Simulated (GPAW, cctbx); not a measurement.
# How far are the atoms of lonsdaleite Ge from free atoms?

Aim: compute the bonding part of the density of lonsdaleite Ge, find which reflections carry it, and see how it biases an ordinary refinement.

The start was typed in with rough parameters and relaxed. All numbers below are calculated.

## 1. Relax the structure

The density hangs on the geometry, so cell and atoms are relaxed first, with the symmetry held. The cutoff is set higher than for the density because stress converges slowly with plane waves.

Settings: GPAW 26.7.0, PBE, 570 eV, 5×5×3 k-points (along the axes of the calculation cell), Fermi–Dirac width 0.05 eV, BFGS to 0.03 eV/Å.

```text
cell
1.0
     4.050000000    0.000000000    0.000000000
    -2.025000000    3.507402885    0.000000000
     0.000000000    0.000000000    6.680000000
Ge
4
Direct
0.333333333 0.666666667 0.062500000
0.666666667 0.333333333 0.562500000
0.666666667 0.333333333 0.937500000
0.333333333 0.666666667 0.437500000
```

```console
$ OMP_NUM_THREADS=1 mpirun -n 8 gpaw python run.py > gpaw.log
```

```text
BFGS:    0      -17.898508        0.183466
BFGS:    1      -17.899633        0.160846
BFGS:    2      -17.902693        0.064103
BFGS:    3      -17.903057        0.061947
BFGS:    4      -17.903751        0.023554
cell  4.0773 4.0773 6.6921  90.00 90.00 120.00
volume 96.348 A^3, largest force 0.024 eV/A, largest stress 0.13 GPa
```

After 4 steps the volume has changed by +1.5 % and the energy by -0.005 eV; the largest stress left is 0.13 GPa. It took 9.1 s on 8 cores of Arm Neoverse V2 (shared host), peak memory 1.4 GiB.

Relaxed structure: P6_3/mmc (no. 194), a = 4.0773 Å, b = 4.0773 Å, c = 6.6921 Å, α = 90.00°, β = 90.00°, γ = 120.00°.

```csv
atom,mult.,x,y,z
Ge1,4,1/3,2/3,0.0628
```

## 2. The all-electron density

X-rays see the whole electron density, so the PAW density is rebuilt with its core regions. Subtracting spherical free atoms from the same code cancels the cores and leaves the deformation density Δρ, the part due to bonding.

Settings: PBE, 450 eV, 5×5×3 k-points (along the axes of the calculation cell), Fermi–Dirac width 0.05 eV; primitive cell of 4 atoms.

```console
$ OMP_NUM_THREADS=1 mpirun -n 8 gpaw python run.py > gpaw.log
```

```text
|iter:   1|       0s |  -17.950743 | -0.47 |       |
|iter:   2|       0s |  -17.948241 | -2.66 | -0.92 |
|iter:   3|       0s |  -17.896826 | -2.62 | -0.94 |
...
|iter:   6|       1s |  -17.897686c| -6.22 | -3.08 |
|iter:   7|       1s |  -17.897688c| -7.22 | -3.69 |
|iter:   8|       1s |  -17.897688c| -7.68c| -4.63c|
```

```text
grid (40, 40, 70)  electrons 128.000  moved by bonding 0.956 e
deformation density beyond 0.5 A of the nuclei: max 0.137, min -0.049 e/A^3
atom        x       y       z   Voronoi charge  moment
Ge1    0.3333  0.6667  0.0628      0.000       0.00
Ge2    0.6667  0.3333  0.5628      0.000       0.00
Ge3    0.6667  0.3333  0.9372      0.000       0.00
Ge4    0.3333  0.6667  0.4372      0.000       0.00
mean inner potential of superposed free atoms 14.613 V
total magnetic moment 0.000 muB
```

Deformation density in a plane through the shortest contact of the Ge atom at the origin, in 0.01 e/Å³ (clipped at ±99); x from -1.6 to 4.1 Å, y from 2.4 down to -2.4 Å:

```text
  3   .   .   .  -4  -3  -2  -2  -1  -1  -1  -1  -1  -1  -2  -2
  2  -4   .  -4  -2  -2  -2  -1  -1  -1  -1  -1  -1  -1  -1  -2
  1  -2   1   5   6   2   0  -1  -1  -2  -2  -1  -1  -1  -1  -1
  0   3   9  13  10   4   0   0  -1  -2  -3  -2   0   0  -1  -1
  0   2   6   7   3  -1   0   3   2  -1  -4  -3  -1   0  -1  -1
 -1  -1  -1  -4   .  -4   0   8   8   0  -3   .  -4  -3  -2  -2
 -2  -3  -4  -2   .   .  -1  12  12  -1   .   .  -2  -4  -3  -2
 -2  -2  -3  -4   .  -3   0   8   8   0  -4   .  -4  -1  -1  -1
 -1  -1   0  -1  -3  -4  -1   2   3   0  -1   3   7   6   2   0
 -1  -1   0   0  -2  -3  -2  -1   0   0   4  10  13   9   3   0
 -1  -1  -1  -1  -1  -2  -2  -1  -1   0   2   6   5   1  -2   1
 -2  -1  -1  -1  -1  -1  -1  -1  -1  -2  -2  -2  -4   .  -4   2
 -2  -2  -1  -1  -1  -1  -1  -1  -2  -2  -3  -4   .   .   .   3
```

Atoms in or within 0.15 Å of the plane: Ge (0.0, 0.0), Ge (3.3, -2.4), Ge (-0.8, 2.4), Ge (2.5, 0.0) Å. Dots mark points within about 0.45 Å of a nucleus; large values next to them are atomic features.

Along the shortest contact from the Ge atom at the map's origin, Ge–Ge at 2.50 Å, Δρ is +0.14 e/Å³ at the midpoint: a bond charge, the mark of covalency. Point values carry grid noise of about 0.01 e/Å³. The run needed 8 iterations, 3.6 s.

## 3. From the density to structure factors

The Fourier components of Δρ, added to those of the free atoms, give the static X-ray structure factors; the Mott–Bethe relation turns them into the Fourier components V of the potential that fast electrons feel.

```text
static structure factors of the conventional cell: F in electrons, V (Mott-Bethe) in volts
   h  k  l      d  |F| table  |F| free   |F| DFT   change   |V| free  |V| DFT  change %
   1  0  0  3.5310    55.669    55.720    56.012    0.292     4.912    4.738     -3.5
   0  0  2  3.3460    77.569    77.644    78.008    0.364     6.695    6.501     -2.9
   1  0  1  3.1230    36.047    36.082    36.216    0.134     3.019    2.957     -2.1
   1  0  2  2.4288    35.725    35.717    35.715   -0.003     2.635    2.636      0.0
   1  1  0  2.0386    95.858    95.664    95.430   -0.234     6.393    6.440      0.7
   1  0  3  1.8859    74.707    74.499    74.253   -0.246     4.758    4.800      0.9
   2  0  0  1.7655    45.397    45.247    44.825   -0.422     2.781    2.843      2.3
   1  1  2  1.7410    63.623    63.407    63.095   -0.312     3.865    3.910      1.2
   2  0  1  1.7071    29.788    29.683    29.811    0.128     1.789    1.771     -1.0
   0  0  4  1.6730     0.580     0.578     0.072   -0.506     0.034    0.102    195.7
   2  0  2  1.5615    30.308    30.194    29.902   -0.291     1.730    1.764      2.0
   1  0  4  1.5119     0.277     0.276     0.163   -0.112     0.016    0.028        -
   2  0  3  1.3844    64.821    64.590    64.628    0.038     3.467    3.464     -0.1
   2  1  0  1.3346    39.599    39.463    39.563    0.100     2.079    2.071     -0.4
```

The largest X-ray change is -0.51 e on 004, 87.5 % of |F|. For electrons V goes as (Z − F)/g², so a change of F counts against Z − F, which is small at low angle and wherever the atoms' terms cancel: |V| of 100 moves by -3.5 % (4.91 to 4.74 V) against +0.5 % in |F|. The tabulated Hartree–Fock atoms differ from the free DFT atoms by up to 0.23 e, so the choice of reference atom matters too.

## 4. Which functional?

The same geometry is run with other functionals, to see whether the bonding signal is larger than the spread between approximations. Free atoms are LDA for LDA and PBE otherwise; meta-GGAs and hybrids keep PBE cores. Any other changed setting is in the row's label.

| run | ΔF 004 (e) | ΔF 200 (e) | ΔF 002 (e) | moved (e) | time |
| --- | --- | --- | --- | --- | --- |
| PBE | -0.506 | -0.422 | +0.364 | 0.956 | 3.6 s |
| LDA | -0.486 | -0.405 | +0.341 | 0.907 | 3.5 s |
| RPBE | -0.513 | -0.428 | +0.371 | 1.003 | 3.6 s |
| r2SCAN | -0.538 | -0.453 | +0.378 | 1.014 | 15 s |
| PBE 300 eV | -0.507 | -0.423 | +0.365 | 0.954 | 3.2 s |
| PBE 650 eV | -0.506 | -0.423 | +0.365 | 0.957 | 4.3 s |
| PBE 3×3×2 | -0.485 | -0.441 | +0.350 | 0.968 | 3.3 s |
| PBE 150 eV (unsound) | -0.504 | -0.417 | +0.365 | 0.974 | 2.7 s |

At the base's settings ΔF(004) spans -0.538 to -0.486 e, a spread of 10 % of the PBE value; over the three listed reflections the spread is at most 11 %, so sign and size hold across the functionals. The run marked unsound (cutoff far too low) misses ΔF(004) by 0.002 e. Times are from shared hosts.

## 5. What a spherical-atom refinement makes of it

Routine crystallography fits spherical atoms. To see the bias, intensities are simulated from tabulated atoms plus the DFT change ΔF, so that bonding alone can misfit (2994 reflections of the full sphere, merged to the counts below, to 0.5 Å, 0.5 % proportional noise plus counting noise, assumed isotropic U as listed, Δρ smeared by the mean U) and refined with cctbx over different ranges.

| range | data | R1 | GooF | U Ge1 (true 0.0061) | largest shift (Å) | Δρ max, min (e/Å³) |
| --- | --- | --- | --- | --- | --- | --- |
| all data | 184 | 0.0028 | 1.23 | 0.0061 | 0.0000 | 0.22, -0.14 |
| low resolution, d > 0.84 | 47 | 0.0032 | 1.87 | 0.0060 | 0.0000 | 0.20, -0.07 |
| high order, d < 0.75 | 120 | 0.0027 | 0.92 | 0.0061 | 0.0000 | 0.12, -0.13 |

With all data GooF is 1.23, diluted by the many high-angle data; the misfit shows at low resolution; the top residual peak lies 1.25 Å from Ge and 1.25 Å from Ge, between them. No U is off by more than 3 s.u. at low resolution.

## 6. Answer

Bonding moves 0.96 e in the primitive cell of lonsdaleite Ge and changes the structure factors of the conventional cell in the table above by at most 0.51 e (004, 87.5 %), and among reflections above 2 % of the strongest by up to 1.0 % (202). The shortest bond, Ge–Ge, has Δρ = +0.14 e/Å³ at its midpoint, a covalent bond charge. At the base's settings ΔF(004) spans -0.538 to -0.486 e, a spread of 10 % of the PBE value; over the three listed reflections the spread is at most 11 %, so sign and size hold across the functionals. With all data GooF is 1.23, diluted by the many high-angle data. Limits: static density, frozen cores, no spin–orbit coupling.

[Outputs are excerpts: Python notices, other lines and further rows are left out; steps that failed or that the build refused (PBEsol, TPSS) are not shown.]

[Logs are printed without paths, hosts, clocks, repeated set-up lines and the standing remarks that a program may print on its own settings, such as how far it seeks lower states.]
